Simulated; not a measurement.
# Pd(100) + 4 layers Ir(100) / 5.0 Å vacuum / Pd(100) under bias

How does Pd(100) + 4 layers Ir(100) / 5.0 Å vacuum / Pd(100) conduct as the bias rises, and where does the voltage fall?

Method: plane-wave DFT, PBE, PAW files; density and current solved under bias between two reservoirs (Landauer), atoms on ideal sites; PAW set soft_1.

## 1. The structure

The cell holds 30 atoms: 26 Pd and 4 Ir. Cell: a = 2.751 Å, b = 2.751 Å, c = 73.196 Å, α = 90.0°, β = 90.0°, γ = 90.0°. It derives from Pd and Ir. Regions: left lead, 17 atoms (13 Pd and 4 Ir); right lead, 13 atoms (13 Pd). Vacuum lies along c.

## 2. Under bias

The density is solved on a 7×7 mesh with one point along the slab's normal, since vacuum closes the cell; the transmission takes a finer 20×20 mesh, because tunnelling weighs small parts of the zone. The current is taken at 300 K, and the energy step of 0.036 eV resolves that Fermi function; the density is filled with the wider smearing of 0.1 eV, which the coarser mesh needs. The outer part of each lead acts as a reservoir. Both signs of the bias are run because the two electrodes differ.

File input.yaml:

```yaml
crystal:
  lattice:
    - [2.7505039575, 0.0, 0.0]
    - [0.0, 2.7505039575, 0.0]
    - [0.0, 0.0, 73.1960136055]
  atoms:
    - { symbol: Pd, position: [0.0, 0.0, 0.0956336234] }
    - { symbol: Pd, position: [0.5, 0.5, 0.1222047426] }
    - { symbol: Pd, position: [0.0, 0.0, 0.1487758617] }
    - { symbol: Pd, position: [0.5, 0.5, 0.1753469809] }
    - { symbol: Pd, position: [0.0, 0.0, 0.2019181001] }
    - { symbol: Pd, position: [0.5, 0.5, 0.2284892192] }
    - { symbol: Pd, position: [0.0, 0.0, 0.2550603384] }
    - { symbol: Pd, position: [0.5, 0.5, 0.2816314576] }
    - { symbol: Pd, position: [0.0, 0.0, 0.3082025767] }
    - { symbol: Pd, position: [0.5, 0.5, 0.3347736959] }
    - { symbol: Pd, position: [0.0, 0.0, 0.3613448151] }
    - { symbol: Pd, position: [0.5, 0.5, 0.3879159342] }
    - { symbol: Pd, position: [0.0, 0.0, 0.4144870534] }
    - { symbol: Ir, position: [0.5, 0.5, 0.4405484134] }
    - { symbol: Ir, position: [0.0, 0.0, 0.4661000141] }
    - { symbol: Ir, position: [0.5, 0.5, 0.4916516148] }
    - { symbol: Ir, position: [0.0, 0.0, 0.5172032156] }
    - { symbol: Pd, position: [0.0, 0.0, 0.5855129466] }
    - { symbol: Pd, position: [0.5, 0.5, 0.6120840658] }
    - { symbol: Pd, position: [0.0, 0.0, 0.6386551849] }
    - { symbol: Pd, position: [0.5, 0.5, 0.6652263041] }
    - { symbol: Pd, position: [0.0, 0.0, 0.6917974233] }
    - { symbol: Pd, position: [0.5, 0.5, 0.7183685424] }
    - { symbol: Pd, position: [0.0, 0.0, 0.7449396616] }
    - { symbol: Pd, position: [0.5, 0.5, 0.7715107808] }
    - { symbol: Pd, position: [0.0, 0.0, 0.7980818999] }
    - { symbol: Pd, position: [0.5, 0.5, 0.8246530191] }
    - { symbol: Pd, position: [0.0, 0.0, 0.8512241383] }
    - { symbol: Pd, position: [0.5, 0.5, 0.8777952574] }
    - { symbol: Pd, position: [0.0, 0.0, 0.9043663766] }
kpoints:
  mp_grid: { grid: [7, 7, 1] }
hamiltonian:
  xc: pbe
  pseudopotentials: { kind: paw, paw: { folder: soft_1 } }
scf:
  occupations: { method: fermi_dirac, width: 0.1 }
  max_iter: 80
output:
  current_voltage:
    leads: [[5, 7], [22, 24]]
    bias: [0.5, -0.5, 1.0, -1.0]
    kmesh: [20, 20]
    de: 0.036
    electrode_ends: [16, 17]
  write_potential: true
  write_density: true
  volumetric_format: npy
  elf: true
```

Started as:

```console
> dft run input.yaml --threads 4 --pin off --max-ram 15360MiB --backend cpu --events-out ev --progress --plain --runs-dir out
```

Numbers of over 12 decimals in the logs are rounded to 6 here.

The program printed:

```text
Engine: dft, aarch64-unknown-linux-gnu
Pseudopotentials: kind: paw
Pseudopotential: Pd, paw, valence charge 18, recommended cutoff 420 eV (normal), soft_1/Pd.paw
Pseudopotential: Ir, paw, valence charge 17, recommended cutoff 420 eV (normal), soft_1/Ir.paw
Functional definition: PBE
  parameter kappa = 0.804
  parameter beta = 0.066725
  exchange = pbe_x(kappa = kappa, mu = beta*pi^2/3)
  correlation = pbe_c(beta = beta)
Crystal: 30 atoms, lattice volume = 553.748 Å³
Basis set: ecut = 420 eV, 11049 PW (Γ)
Bands: 322, of which v1, the nominal top of the filled ones, is band 268 counted from 1 (267 counted from 0)
Symmetry: 8 space group operations
Space group: P4mm (ITA 99), of the structure as read, at distance tolerance 8.2e-5 Å
k-points: 10 of 49
Non-local potential: Pd, projectors of the file, l = 0: 2, l = 1: 2, l = 2: 2, l = 3: 1
Non-local potential: Ir, projectors of the file, l = 0: 3, l = 1: 2, l = 2: 2, l = 3: 1
PAW form: soft (Blöchl's): semilocal exchange-correlation on the pseudo side does not see the compensation charge
PAW one-centre angular grid: Pd, 590 points (default); XC on 64 Gauss nodes
PAW one-centre angular grid: Ir, 590 points (default); XC on 64 Gauss nodes
Initial wavefunctions: pseudopotential atomic-orbital guess
Functional: x = pbe(κ = 0.804, μ = 0.219515), c = pbe(β = 0.066725)
SCF iter   1: F=—  HF=-229091.066095 eV  |F-HF|=—  |Δ(HF+E_count)|=         —  Δρ=1.84e-1  dr2=6.91e3  ethr=3.10e-3  ⟨swp⟩=6.0  Hψ=11935  notcnv=0  defer=63
preconditioner: auto → LDOS  [metal: Δε(μ)=0.002 eV  Ē_g=7.548 eV  σ=0.100 eV  W_gap=0.00  n_scr=202 (ndim 8)  ℏωp=27.1 eV  f_vac=0.190  D(μ)=52.72/eV (n_scr^D=664)  β→1.0]
SCF iter   2: F=—  HF=-229127.796593 eV  |F-HF|=—  |Δ(HF+E_count)|=    3.67e1  Δρ=2.64e-1  dr2=1.58e4  ethr=3.10e-3  ⟨swp⟩=3.5  Hψ=8458  notcnv=0  defer=229  recentre
SCF iter   3: F=—  HF=-229043.943030 eV  |F-HF|=—  |Δ(HF+E_count)|=    8.39e1  Δρ=6.83e-2  dr2=1.14e3  ethr=3.10e-3  ⟨swp⟩=3.0  Hψ=7681  notcnv=0  defer=316
SCF iter   4: F=—  HF=-229040.320844 eV  |F-HF|=—  |Δ(HF+E_count)|=    3.62e0  Δρ=1.64e-2  dr2=2.96e1  ethr=3.10e-3  ⟨swp⟩=2.4  Hψ=3838  notcnv=0  defer=276
SCF iter   5: F=—  HF=-229040.185529 eV  |F-HF|=—  |Δ(HF+E_count)|=   1.35e-1  Δρ=7.88e-3  dr2=3.63e0  ethr=3.10e-3  ⟨swp⟩=2.0  Hψ=3838  notcnv=0  defer=277
SCF iter   6: F=—  HF=-229040.121684 eV  |F-HF|=—  |Δ(HF+E_count)|=   6.38e-2  Δρ=3.29e-3  dr2=1.05e0  ethr=6.76e-4  ⟨swp⟩=2.1  Hψ=3947  notcnv=0  defer=277
SCF iter   7: F=—  HF=-229040.114145 eV  |F-HF|=—  |Δ(HF+E_count)|=   7.54e-3  Δρ=1.40e-3  dr2=5.04e-2  ethr=1.96e-4  ⟨swp⟩=1.9  Hψ=3580  notcnv=0  defer=277
SCF iter   8: F=—  HF=-229040.111571 eV  |F-HF|=—  |Δ(HF+E_count)|=   2.57e-3  Δρ=6.91e-4  dr2=2.92e-2  ethr=9.41e-6  ⟨swp⟩=1.9  Hψ=4033  notcnv=0  defer=277
SCF iter   9: F=—  HF=-229040.111320 eV  |F-HF|=—  |Δ(HF+E_count)|=   2.51e-4  Δρ=3.24e-4  dr2=2.65e-2  ethr=5.44e-6  ⟨swp⟩=1.4  Hψ=3107  notcnv=0  defer=277
SCF iter  10: F=—  HF=-229040.111292 eV  |F-HF|=—  |Δ(HF+E_count)|=   2.75e-5  Δρ=2.20e-4  dr2=7.17e-3  ethr=4.95e-6  ⟨swp⟩=1.0  Hψ=3095  notcnv=0  defer=277
SCF iter  11: F=—  HF=-229040.111248 eV  |F-HF|=—  |Δ(HF+E_count)|=   4.40e-5  Δρ=7.42e-5  dr2=5.70e-4  ethr=1.34e-6  ⟨swp⟩=1.4  Hψ=3091  notcnv=0  defer=277
SCF iter  12: F=—  HF=-229040.111219 eV  |F-HF|=—  |Δ(HF+E_count)|=   2.94e-5  Δρ=2.11e-5  dr2=1.01e-5  ethr=1.06e-7  ⟨swp⟩=2.0  Hψ=4084  notcnv=0  defer=277
SCF iter  13: F=—  HF=-229040.110099 eV  |F-HF|=—  |Δ(HF+E_count)|=   1.12e-3  Δρ=1.00e-5  dr2=1.34e-6  ethr=1.89e-9  ⟨swp⟩=2.1  Hψ=4759  notcnv=0  defer=277
SCF iter  14: F=—  HF=-229040.110099 eV  |F-HF|=—  |Δ(HF+E_count)|=   5.54e-8  Δρ=6.76e-6  dr2=6.00e-7  ethr=2.50e-10  ⟨swp⟩=2.4  Hψ=5549  notcnv=0  defer=277
SCF iter  15: F=—  HF=-229040.110099 eV  |F-HF|=—  |Δ(HF+E_count)|=   5.59e-8  Δρ=3.43e-6  dr2=1.60e-7  ethr=1.12e-10  ⟨swp⟩=2.0  Hψ=4286  notcnv=0  defer=277
SCF iter  16: F=-229040.110099 eV  HF=-229040.110099 eV  |F-HF|=3.57e-8  |Δ(HF+E_count)|=   5.41e-9  Δρ=1.63e-6  dr2=3.76e-8  ethr=1.87e-11  ⟨swp⟩=13.4  Hψ=12337  notcnv=0
SCF 1 converged in 16 iterations: F = -229040.110099 eV  dr2 = 3.76e-8
[...]
bias +0 V, iteration  1: dr2 5.02e-1 eV, mean Fermi level 15.2126 eV
bias +0 V, iteration  2: dr2 2.10e-2 eV, mean Fermi level 15.2096 eV
bias +0 V, iteration  3: dr2 6.39e-3 eV, mean Fermi level 15.2140 eV
bias +0 V, iteration  4: dr2 9.35e-4 eV, mean Fermi level 15.2112 eV
bias +0 V, iteration  5: dr2 1.79e-4 eV, mean Fermi level 15.2124 eV
bias +0 V, iteration  6: dr2 2.64e-5 eV, mean Fermi level 15.2125 eV
bias +0 V, iteration  7: dr2 4.50e-6 eV, mean Fermi level 15.2123 eV
bias +0 V, iteration  8: dr2 7.80e-7 eV, mean Fermi level 15.2123 eV
bias +0 V, iteration  9: dr2 1.09e-7 eV, mean Fermi level 15.2123 eV
bias +0 V, iteration 10: dr2 2.49e-8 eV, mean Fermi level 15.2123 eV
bias +0.5 V, iteration  1: dr2 3.73e3 eV, mean Fermi level 15.2546 eV
bias +0.5 V, iteration  2: dr2 7.84e2 eV, mean Fermi level 15.1946 eV
bias +0.5 V, iteration  3: dr2 1.99e0 eV, mean Fermi level 15.1904 eV
bias +0.5 V, iteration  4: dr2 1.93e-1 eV, mean Fermi level 15.1882 eV
[...]
bias -1 V, iteration 16: dr2 1.46e-6 eV, mean Fermi level 15.2641 eV
bias -1 V, iteration 17: dr2 1.57e-6 eV, mean Fermi level 15.2641 eV
bias -1 V, iteration 18: dr2 3.09e-7 eV, mean Fermi level 15.2641 eV
bias -1 V, iteration 19: dr2 2.03e-7 eV, mean Fermi level 15.2641 eV
bias -1 V, iteration 20: dr2 9.67e-8 eV, mean Fermi level 15.2641 eV
transmission: 377 of 3762 steps passed
transmission: 753 of 3762 steps passed
[...]
transmission: 3762 of 3762 steps passed
WARN: The output density's exchange-correlation potential varies sharply where the density is thin. Do not read a vacuum level from v_tot or v_xc, or from such a field of the output density. On a cell that repeats whose density bears no net charge and no dipole along the vacuum's axis use v_es (v_loc + v_h of the components); under efield.dipole_correction with no amplitude use v_es + v_field, which holds any externa [...]
SCF converged after 16 iterations
Free energy (F): -229040.110099 eV
Harris-Foulkes:  -229040.110099 eV  (|F-HF|=3.57e-8)
Internal energy: -229038.326362 eV  (E = F + TS)
E sigma→0 (E₀):  -229039.218231 eV
Entropy (-TS):   -1.783737 eV (-59.458 meV/atom)
Fermi energy:    15.208116 eV
--- Per-component energies (eV) ---
  E_band       = -6728.346206
  E_kinetic    = 13828.137071
  E_local      = -983224.652761  (includes V_loc(G=0)·N_el)
  E_nonlocal   = 10399.358001
  E_hartree    = 485032.594942
  E_xc         = -4521.649899
  E_vxc        = -5580.221947  (∫ρ·V_xc dr)
  E_paw        = -136144.106817  (= ΣΔE_a)
  E_vpaw       = -12216.244899  (= ΣTr[D̂ρ^β])
  E_aug_tail   = 0.007668  (compensation charges beyond the density's cutoff)
  E_ewald      = 385591.985433
  E_smearing   = -1.783737  (= −TS)
  E_closure    = 0.000000  (closes the sum)
  Σ components = -229040.110099   (vs F -229040.110099, Δ=0.00e0)
--- Band table (eV; the first three rows and the last of 10) ---
  k-point 0: bands = [... 264 lower, 14.8656, 14.9206, 14.9487, 14.9487, 14.9831, 15.0188, 15.0719, 15.0894, ... 50 higher]
  k-point 1: bands = [... 264 lower, 14.6414, 14.6472, 14.7001, 14.7677, 14.8056, 14.8815, 14.8894, 14.9189, ... 50 higher]
  k-point 2: bands = [... 264 lower, 14.7890, 14.7977, 14.9261, 14.9422, 14.9499, 14.9572, 14.9941, 15.0308, ... 50 higher]
  k-point 9: bands = [... 264 lower, 15.5606, 15.6794, 15.7916, 16.0493, 16.2779, 16.7575, 16.9764, 17.6496, ... 50 higher]
--- Current–voltage curve ---
  leads      : [5, 7] from 7.00 to 30.34 and [22, 24] from 42.86 to 66.20 Å, reservoirs outside 21.85 and 51.34
  electrodes : end at 37.86 and 42.86 Å
  density    : 357 bands, filled at a thermal energy of 1.000e-1 eV; current at 300 K
  bias (V)   current (A)   every other point   every other energy   edges, levels   drop (V)   electrons moved   misfit (meV)   iterations
        +0      0.0000e0            0.0000e0             0.0000e0        0.0000e0     +0.000            0.00e0           54.5   10
      +0.5     2.8546e-6           2.7416e-6            2.8841e-6       5.2598e-8     +0.491           7.98e-3           55.1   16
      -0.5    -1.8242e-6          -2.3710e-6           -1.8299e-6       6.5148e-8     -0.492          -8.58e-3           55.5   11
        +1     6.2537e-6           5.8666e-6            6.2335e-6       5.7964e-8     +0.978           1.57e-2           57.1   17
        -1    -4.0962e-6          -4.9065e-6           -4.1051e-6       6.0574e-8     -0.981          -1.70e-2           56.1   20
  At 0 V the conductance is 4.2258e-6 S, 5.5857e13 S/m².
```

Wall time 46 min (4 threads of Arm Neoverse V1, shared host); peak memory 5 GiB; 2.5 h of CPU time.

Numbers from this step:

```
free energy                               : -229040.1101 eV
energy at zero smearing                   : -229039.2182 eV
Fermi energy                              : 15.21 eV
conductance at 0 V                        : 5.59e13 S/m²
conductance at 0 V per cell               : 0.05454 G₀
current at 0.5 V                          : 2.85e-6 A
voltage drop at 0.5 V                     : 0.4907 V
current at -0.5 V                         : -1.82e-6 A
voltage drop at -0.5 V                    : -0.4917 V
current at 1 V                            : 6.25e-6 A
voltage drop at 1 V                       : 0.9783 V
current at -1 V                           : -4.10e-6 A
voltage drop at -1 V                      : -0.9811 V
cell area                                 : 7.565 Å²
I/V at the lowest positive bias, per cell : 0.07369 G₀
```

Cell area 7.565 Å². Current through one cell, I against bias:

| bias (V) | current through one cell, I (μA) |
| --- | --- |
| -1.000 | -4.10 |
| -0.500 | -1.82 |
| 0.000 | 0 |
| 0.500 | 2.85 |
| 1.000 | 6.25 |

Curves for up to five of the biases; the window between the two Fermi levels is ±V/2. The transmission per spin, zone mean by energy, zero at the mean Fermi level; read off at these points:

```
energy (eV)     0 V   0.5 V  -0.5 V     1 V    -1 V
     -0.792       -       -       -  0.0531  0.0547
     -0.720       -       -       -  0.0578  0.0588
     -0.648       -       -       -  0.0764  0.0629
     -0.540       -  0.0973   0.104  0.0911  0.0695
     -0.468       -   0.103   0.101  0.0958  0.0414
     -0.396       -  0.0882   0.101   0.108  0.0455
     -0.324       -  0.0775  0.0914   0.103  0.0401
     -0.252  0.0939  0.0941  0.0690  0.0959  0.0381
     -0.216  0.0979  0.0905  0.0588  0.0841  0.0532
     -0.144  0.0823  0.0882  0.0486  0.0728  0.0482
     -0.072  0.0690  0.0759  0.0391  0.0793  0.0558
     -0.036  0.0783  0.0781  0.0399  0.0892  0.0650
      0.000  0.0478  0.0661  0.0416  0.0885  0.0754
      0.072  0.0426  0.0676  0.0410  0.0857  0.0661
      0.144  0.0368  0.0687  0.0397  0.0757  0.0640
      0.252  0.0427  0.0466  0.0608  0.0705  0.0652
      0.324       -  0.0413  0.0513  0.0709  0.0463
      0.396       -  0.0364  0.0654  0.0721  0.0482
      0.468       -  0.0385  0.0619  0.0528  0.0472
      0.540       -  0.0371  0.0469  0.0450  0.0478
      0.648       -       -       -  0.0393  0.0480
      0.720       -       -       -  0.0476  0.0594
      0.792       -       -       -  0.0409  0.0553
```

Open channels of the leads at 0 V, zone mean against energy, zero at the Fermi level:

```csv
energy (eV),channels left,channels right
-0.288,2.3,2.3
-0.252,2.32,2.32
-0.216,2.4,2.4
-0.180,2.45,2.45
-0.144,2.42,2.42
-0.108,2.11,2.11
-0.072,1.85,1.85
-0.036,1.59,1.59
0.000,1.42,1.40
0.036,1.23,1.23
0.072,1.13,1.13
0.108,1.08,1.08
0.144,0.922,0.922
0.180,0.902,0.902
0.216,0.912,0.912
0.252,0.672,0.693
0.288,0.623,0.623
```

The Hartree potential energy less that at 0 V, planar mean by z:

```csv
z (Å),0.5 V (eV),-0.5 V (eV),1 V (eV),-1 V (eV)
0.0,-0.0251,0.0268,-0.0467,0.0552
2.5,0.0892,-0.0870,0.182,-0.173
5.0,0.199,-0.197,0.400,-0.393
7.5,0.225,-0.224,0.451,-0.448
10.0,0.225,-0.224,0.451,-0.448
12.5,0.225,-0.224,0.450,-0.446
15.0,0.224,-0.223,0.448,-0.445
17.5,0.221,-0.221,0.441,-0.441
20.0,0.220,-0.221,0.437,-0.441
22.5,0.223,-0.222,0.445,-0.443
25.0,0.221,-0.221,0.441,-0.441
27.5,0.219,-0.219,0.434,-0.437
30.0,0.221,-0.220,0.439,-0.438
32.5,0.217,-0.219,0.431,-0.438
35.0,0.206,-0.214,0.412,-0.430
37.5,0.208,-0.215,0.418,-0.433
40.0,0.0580,-0.0671,0.105,-0.135
42.5,-0.269,0.270,-0.538,0.534
45.0,-0.270,0.269,-0.541,0.537
47.5,-0.269,0.270,-0.537,0.540
50.0,-0.269,0.270,-0.536,0.538
52.5,-0.272,0.271,-0.543,0.541
55.0,-0.270,0.272,-0.540,0.544
57.5,-0.270,0.272,-0.539,0.545
60.0,-0.273,0.275,-0.545,0.550
62.5,-0.274,0.276,-0.547,0.551
65.0,-0.274,0.275,-0.547,0.551
67.5,-0.269,0.270,-0.537,0.542
70.0,-0.171,0.172,-0.338,0.347
72.5,-0.0569,0.0585,-0.110,0.119
```

Valence density in the ca plane at fractional y = 0.000, with atoms of Pd and Ir within 0.2 Å of it. It is the smooth field of the valence electrons, not physical close to the nuclei.

Ten even steps from '0' (0 e/Å³) to '9' (16 e/Å³), each cell a mean:
```
00014541000001355200000000015861000000268410
00001220000000122100000000002320000000023100
00000000000000000000000000000000000000000000
00000000000000000000000000000000000000000000
00000000000000000000000000000000000000000000
00001110000000011000000000001110000000011000
00013431000000244100000000003641000000146300
00014652000001465200000000016972000000289510
```
Columns run along c (16.0 Å, from fractional 0.44 to 0.66 of the cell), rows up along a (2.8 Å). Atoms in or near the plane, at fractional coordinates: Ir at (0.47, 0.00), Ir at (0.52, 0.00), Pd at (0.59, 0.00), Pd at (0.64, 0.00).

ELF in the ca plane at fractional y = 0.000, with atoms of Pd and Ir within 0.2 Å of it. It is the smooth field of the valence electrons, not physical close to the nuclei.

Values, 5 rows by 16 columns, each cell a mean:
```
0.23 0.48 0.49 0.23 0.27 0.53 0.45 0.16 0.02 0.20 0.36 0.34 0.17 0.24 0.35 0.32
0.30 0.31 0.32 0.30 0.29 0.34 0.32 0.14 0.02 0.13 0.30 0.23 0.19 0.21 0.30 0.22
0.32 0.30 0.30 0.32 0.30 0.30 0.35 0.14 0.02 0.12 0.21 0.20 0.20 0.21 0.21 0.21
0.28 0.36 0.37 0.28 0.28 0.42 0.35 0.14 0.02 0.15 0.36 0.28 0.18 0.21 0.37 0.25
0.21 0.51 0.51 0.21 0.28 0.52 0.49 0.16 0.03 0.22 0.32 0.35 0.16 0.26 0.31 0.33
```
Columns run along c (16.0 Å, from fractional 0.44 to 0.66 of the cell), rows up along a (2.8 Å). Atoms in or near the plane, at fractional coordinates: Ir at (0.47, 0.00), Ir at (0.52, 0.00), Pd at (0.59, 0.00), Pd at (0.64, 0.00).

Electrostatic potential energy in the ca plane at fractional y = 0.000, with atoms of Pd and Ir within 0.2 Å of it. With pseudopotentials it is smooth inside the atoms' cores, unlike the true potential.

Ten even steps from '0' (-59 eV) to '9' (20 eV), each cell a mean:
```
99841004899996200379999999962025899998410269
99873236899997423689999999975447999999744589
99987678999999877899999999998789999999877899
99999899999999999999999999999999999999999999
99998889999999888999999999999889999999988999
99975457999998644799999999986568999999865689
99851015899997301489999999963236999998522379
99840003899985100279999999851014899998400269
```
Columns run along c (16.0 Å, from fractional 0.44 to 0.66 of the cell; values clipped at the 3rd and 97th percentile), rows up along a (2.8 Å). Atoms in or near the plane, at fractional coordinates: Ir at (0.47, 0.00), Ir at (0.52, 0.00), Pd at (0.59, 0.00), Pd at (0.64, 0.00).

The biased cycles converged, and the potential of a lead differs from one period to the next by at most 57 meV, more than the few hundredths of an eV wanted.

By hand: at 1 V the transmission averages 0.0814 per spin between −V/2 and V/2, so I ≈ G0 T V = 7.748×10⁻⁵ S × 0.0814 × 1 V = 6.3e-6 A, against 6.3e-6 A from the program's sum.

## 3. Slope of the curve

This step: plane-wave DFT, PBE, PAW files; density and current solved under bias between two reservoirs (Landauer), differences of the sweep; PAW set soft_1.

Table of dI/dV by differences by bias:

```
bias (V)  dI/dV by differences (G0 a cell)
  -0.750                            0.0586
  -0.250                            0.0471
   0.250                            0.0737
   0.750                            0.0877
```

Rectification, by row:

```csv
|V| (V),I(+V) / |I(-V)|
0.5,1.565
1,1.527
```

## 4. Summary of results

```yaml
conductance_at_0_v: 5.6e13 S/m²
current_density_at_minus_1_v: -5.41e13 A/m²
current_density_at_minus_0p5_v: -2.41e13 A/m²
current_density_at_0p5_v: 3.77e13 A/m²
current_density_at_1_v: 8.27e13 A/m²
voltage_drop_at_1_v: 0.978 V
```

**Reading.** The junction passes 8.3e13 A/m² at 1 V and has a conductance of 5.6e13 S/m² at 0 V. With 0.055 G0 per surface cell the junction lies between tunnelling and contact. 97.8 % of the bias falls between the cuts in the two leads at 1 V, the rest at the reservoirs. From 0.5 to 1 V in size, I/V changes by a factor of 1.1 on the positive branch (near linear) and 1.1 on the negative one (near linear). The conductance at 0 V is 0.74 times I/V at 0.5 V: the 0 V transmission averaged over ±0.25 eV is 0.058; the step from there to 0.074 is the change of the transmission under bias. At ±1 V the current is 1.5 times larger when the lower lead has the higher Fermi level, and the half mesh gives the same sense (1.2). The leads' potential fails to repeat by up to 57 meV, more than the few hundredths of an eV wanted. On every other k-point the current differs by up to 30 % (at -0.5 V), so the mesh isn't converged. Spin-orbit coupling is left out, which matters for Ir. Ir(100) is stretched by 1.3 % in plane to fit Pd(100), at its own atomic volume.

[Logs are printed without paths, hosts, clocks, repeated set-up lines and the standing remarks that a program may print on its own settings, such as how far it seeks lower states.]

[Hosts, paths, dates, database ids (printed as entryN), source tags and the programs' standing remarks are cut or masked in the printed files.]
